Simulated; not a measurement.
# KAg (built on the sites of a database entry of CsAu): phonon inputs changed, part 2 of 2

Aim: a phonon run on KAg (built on the sites of a database entry of CsAu) at the usual settings, then tests of other inputs against it.

DFT PBEsol, scalar-relativistic, plane waves, PAW.

So far, highest frequency on the path or at a solved wavevector (cm⁻¹): step 3 (the dispersion) 132.

The structure was built from a prototype and need not be the compound's stable phase.

## Step 5: Test: Methfessel-Paxton smearing 0.05 eV

The change under test: Methfessel-Paxton smearing 0.05 eV. Smearing changes how the states near the Fermi level or the gap screen a displacement.

input.yaml

```yaml
crystal:
  lattice:
    - [3.9831655217, 0.0, 0.0]
    - [0.0, 3.9831655217, 0.0]
    - [0.0, 0.0, 3.9831655217]
  atoms:
    - { symbol: K, position: [0.5, 0.5, 0.5] }
    - { symbol: Ag, position: [0.0, 0.0, 0.0] }
kpoints:
  mp_grid: { grid: [10, 10, 10] }
hamiltonian:
  xc: pbesol
scf:
  occupations: { method: methfessel_paxton, width: 0.05 }
output:
  eigenvalues: true
phonons:
  method: dfpt
  qmesh: [2, 2, 2]
  temperatures: { t_max: 1000, t_step: 50 }
  qpath:
    path:
      - [[0.0, 0.0, 0.0], [0.0, 0.5, 0.0], [0.5, 0.5, 0.0], [0.0, 0.0, 0.0], [0.5, 0.5, 0.5], [0.0, 0.5, 0.0]]
      - [[0.5, 0.5, 0.5], [0.5, 0.5, 0.0]]
    npoints: 10
```

Launch:

```
$ dft run input.yaml --threads 4 --pin off --max-ram 7168MiB --backend cpu --events-out ev --progress --plain --runs-dir out
```

Numbers of over 12 decimals in the logs are rounded to 6 here.

The program printed:

```text
[...]
Crystal: 2 atoms, lattice volume = 63.195 Å³
Basis set: ecut = 420 eV, 1237 PW (Γ), exchange–correlation on 54×54×54 points (8 copies of the dense FFT grid, shifted against one another)
Bands: 18, of which v1, the nominal top of the filled ones, is band 14 counted from 1 (13 counted from 0)
Symmetry: 48 space group operations
k-points: 56 of 1000
[...]
SCF iter   1: F=—  HF=-9037.831181 eV  |F-HF|=—  |Δ(HF+E_count)|=         —  Δρ=3.09e-3  dr2=4.86e-3  ethr=1.77e-3  ⟨swp⟩=5.6  Hψ=4878  notcnv=0
[...]
SCF iter   8: F=-9037.830201 eV  HF=-9037.830201 eV  |F-HF|=3.64e-12  |Δ(HF+E_count)|=  6.55e-11  S|Δr|=    0.00e0  Δρ=6.63e-8  dr2=2.34e-12  ethr=1.00e-12  ⟨swp⟩=5.6  Hψ=4107  notcnv=0
SCF 1 converged in 8 iterations: F = -9037.830201 eV  dr2 = 2.34e-12
[...]
SCF iter   3: F=-9037.830201 eV  HF=-9037.830201 eV  |F-HF|=0.00e0  |Δ(HF+E_count)|=  1.82e-12  S|Δr|=    0.00e0  Δρ=9.93e-8  dr2=2.62e-12  ethr=1.00e-12  ⟨swp⟩=1.0  Hψ=2240  notcnv=0
SCF 2 converged in 3 iterations: F = -9037.830201 eV  dr2 = 2.62e-12
[...]
SCF converged after 8 iterations
[...]
Free energy (F): -9037.830201 eV
[...]
Internal energy: -9037.830222 eV  (E = F + TS)
E sigma→0 (E₀):  -9037.830206 eV
Entropy (-TS):   0.000022 eV (0.011 meV/atom)
Fermi energy:    6.706890 eV
[...]
--- Band table (eV; the first three rows and the last of 56) ---
  k-point 0: bands = [... 10 lower, 2.8182, 2.9752, 2.9752, 2.9752, 10.9485, 10.9485, 12.6278, 12.6278]
  k-point 1: bands = [... 10 lower, 2.9351, 2.9672, 2.9672, 2.9774, 10.5186, 10.9690, 12.4724, 12.4724]
  k-point 2: bands = [... 10 lower, 2.9463, 2.9463, 2.9833, 3.2882, 9.4496, 11.0259, 12.1459, 12.1459]
  k-point 55: bands = [... 10 lower, 2.7606, 3.1641, 3.1641, 8.1502, 8.1502, 8.1502, 8.4287, 13.1940]
[...]
ASR residual: 9.687e-5 → 0.000e0 eV/Å²; symmetrization residual: 2.855e-6 eV/Å²
  ASR residual per site (eV/Å²): 1.48e-5 9.69e-5
  Γ frequencies (cm⁻¹): 0.00 0.00 0.00 105.29 105.29 105.29
--- Phonons (arbitrary-q DFPT): 4 irreducible q on the 2×2×2 mesh ---
[...]
interpolated dispersion: 62 rows × 6 modes
[...]
```

The job ended after 52 s (4 threads of Arm Neoverse V2, shared host; peak memory 0.83 GiB; 3.4 min of CPU time).

Numbers from this step:

| Item | Value |
| --- | --- |
| sum-rule residual before enforcement | 9.69e-5 eV/Å² |
| lowest frequency on the path | -25.67 cm⁻¹ |
| highest frequency on the path or at a solved wavevector | 131.7 cm⁻¹ |
| lowest mode on the q mesh (acoustic modes at Γ apart) | -25.67 cm⁻¹ |

Frequencies (cm⁻¹) solved at each irreducible wavevector; negative means imaginary. Frequencies by wavevector, by row:

```tsv
q in reciprocal lattice units	star	mode 1	mode 2	mode 3	mode 4	mode 5	mode 6
0 0 0	1	0	0	0	105.3	105.3	105.3
0 0 -0.5	3	32.9	55.9	55.9	87.3	87.3	131.7
0 -0.5 -0.5	3	-25.7	-25.7	59	84	124.9	124.9
-0.5 -0.5 -0.5	1	32.5	32.5	32.5	120.5	120.5	120.5
```

Patterns of degenerate modes are one choice out of their space. The modes at Γ (shares of kinetic energy by element, %):

```tsv
mode	frequency (cm⁻¹)	symmetry	K %	Ag %
1	0.0	acoustic	27	73
2	0.0	acoustic	27	73
3	0.0	acoustic	27	73
4	105.3	T1u	73	27
5	105.3	T1u	73	27
6	105.3	T1u	73	27
```

With Methfessel-Paxton smearing 0.05 eV the modes on the same q mesh, paired by rank, move by up to 0.6 cm⁻¹.

## Step 6: Test: cold smearing 0.2 eV

The change under test: cold smearing 0.2 eV. Smearing changes how the states near the Fermi level or the gap screen a displacement.

Edit input.yaml of step 5 so:

```diff
@@ -13,3 +13,3 @@
 scf:
-  occupations: { method: methfessel_paxton, width: 0.05 }
+  occupations: { method: cold, width: 0.2 }
 output:
```

The program printed:

```text
[...]
Crystal: 2 atoms, lattice volume = 63.195 Å³
Basis set: ecut = 420 eV, 1237 PW (Γ), exchange–correlation on 54×54×54 points (8 copies of the dense FFT grid, shifted against one another)
Bands: 18, of which v1, the nominal top of the filled ones, is band 14 counted from 1 (13 counted from 0)
Symmetry: 48 space group operations
k-points: 56 of 1000
[...]
SCF iter   1: F=—  HF=-9037.830532 eV  |F-HF|=—  |Δ(HF+E_count)|=         —  Δρ=3.08e-3  dr2=4.88e-3  ethr=1.77e-3  ⟨swp⟩=4.9  Hψ=4643  notcnv=0
[...]
SCF iter   8: F=-9037.829541 eV  HF=-9037.829541 eV  |F-HF|=3.64e-12  |Δ(HF+E_count)|=  6.91e-11  S|Δr|=    0.00e0  Δρ=6.04e-8  dr2=1.90e-12  ethr=1.00e-12  ⟨swp⟩=5.4  Hψ=4099  notcnv=0
SCF 1 converged in 8 iterations: F = -9037.829541 eV  dr2 = 1.90e-12
[...]
SCF iter   3: F=-9037.829541 eV  HF=-9037.829541 eV  |F-HF|=3.64e-12  |Δ(HF+E_count)|=  3.64e-12  S|Δr|=    0.00e0  Δρ=9.83e-8  dr2=2.80e-12  ethr=1.00e-12  ⟨swp⟩=1.0  Hψ=2243  notcnv=0
SCF 2 converged in 3 iterations: F = -9037.829541 eV  dr2 = 2.80e-12
[...]
SCF converged after 8 iterations
[...]
Free energy (F): -9037.829541 eV
[...]
Internal energy: -9037.830778 eV  (E = F + TS)
E sigma→0 (E₀):  -9037.829953 eV
Entropy (-TS):   0.001237 eV (0.619 meV/atom)
Fermi energy:    6.666318 eV
[...]
--- Band table (eV; the first three rows and the last of 56) ---
  k-point 0: bands = [... 10 lower, 2.8174, 2.9735, 2.9735, 2.9735, 10.9481, 10.9481, 12.6272, 12.6272]
  k-point 1: bands = [... 10 lower, 2.9343, 2.9655, 2.9655, 2.9757, 10.5181, 10.9687, 12.4719, 12.4719]
  k-point 2: bands = [... 10 lower, 2.9446, 2.9446, 2.9816, 3.2874, 9.4489, 11.0256, 12.1456, 12.1456]
  k-point 55: bands = [... 10 lower, 2.7589, 3.1623, 3.1623, 8.1498, 8.1498, 8.1498, 8.4276, 13.1932]
[...]
ASR residual: 8.528e-5 → 0.000e0 eV/Å²; symmetrization residual: 2.994e-6 eV/Å²
  ASR residual per site (eV/Å²): 1.75e-5 8.53e-5
  Γ frequencies (cm⁻¹): 0.00 0.00 0.00 105.35 105.35 105.35
--- Phonons (arbitrary-q DFPT): 4 irreducible q on the 2×2×2 mesh ---
[...]
interpolated dispersion: 62 rows × 6 modes
[...]
```

Run time: 52 s. Hardware: 4 threads; peak memory 0.84 GiB.

Numbers from this step:

```yaml
sum_rule_residual_before_enforcement: 8.53e-5 eV/Å²
lowest_frequency_on_the_path: -25.86 cm⁻¹
highest_frequency_on_the_path_or_at_a_solved_wavevector: 131.2 cm⁻¹
lowest_mode_on_the_q_mesh_acoustic_modes_at_gamma_apart: -25.86 cm⁻¹
```

Frequencies (cm⁻¹) solved at each irreducible wavevector; negative means imaginary. Frequencies by wavevector, by row:

```tsv
q in reciprocal lattice units	star	mode 1	mode 2	mode 3	mode 4	mode 5	mode 6
0 0 0	1	0	0	0	105.3	105.3	105.3
0 0 -0.5	3	32.4	56	56	87.3	87.3	131.2
0 -0.5 -0.5	3	-25.9	-25.9	58.9	84.1	125	125
-0.5 -0.5 -0.5	1	32.8	32.8	32.8	120.5	120.5	120.5
```

Patterns of degenerate modes are one choice out of their space. The modes at Γ (shares of kinetic energy by element, %):

```tsv
mode	frequency (cm⁻¹)	symmetry	K %	Ag %
1	0.0	acoustic	27	73
2	0.0	acoustic	27	73
3	0.0	acoustic	27	73
4	105.3	T1u	73	27
5	105.3	T1u	73	27
6	105.3	T1u	73	27
```

With cold smearing 0.2 eV the modes on the same q mesh, paired by rank, move by up to 0.6 cm⁻¹.

## Step 7: What came out

```yaml
highest_optical_mode_at_the_zone_centre_no_lo_to_term_base: 105 cm⁻¹
lowest_optical_zone_centre_mode_base: 105 cm⁻¹
highest_optical_mode_at_the_zone_centre_no_lo_to_term_methfessel_paxton_smearing_0p05_ev: 105 cm⁻¹
lowest_optical_zone_centre_mode_methfessel_paxton_smearing_0p05_ev: 105 cm⁻¹
highest_optical_mode_at_the_zone_centre_no_lo_to_term_cold_smearing_0p2_ev: 105 cm⁻¹
lowest_optical_zone_centre_mode_cold_smearing_0p2_ev: 105 cm⁻¹
```

What this shows: With three SCF iterations the run did not converge: too few SCF iterations. With Methfessel-Paxton smearing 0.05 eV the modes on the same q mesh, paired by rank, move by up to 0.6 cm⁻¹. With cold smearing 0.2 eV the modes on the same q mesh, paired by rank, move by up to 0.6 cm⁻¹. The base run itself has imaginary modes: it ran to its end, but the structure is not a minimum. The q mesh stands for a supercell only 8.0 Å across, so branches between the solved wavevectors are rough. With no gap, or one that is small against the smearing, the frequencies hang on the k mesh and the smearing, most of all near Kohn anomalies. The starting cell was built on a prototype and not taken from a measurement, so the phase need not exist. These are harmonic frequencies at zero temperature: anharmonic shifts, linewidths and thermal expansion are left out.

[Logs are printed without paths, hosts, clocks, repeated set-up lines and the standing remarks that a program may print on its own settings, such as how far it seeks lower states.]

[Hosts, paths, dates, database ids (printed as entryN), source tags and the programs' standing remarks are cut or masked in the printed files.]
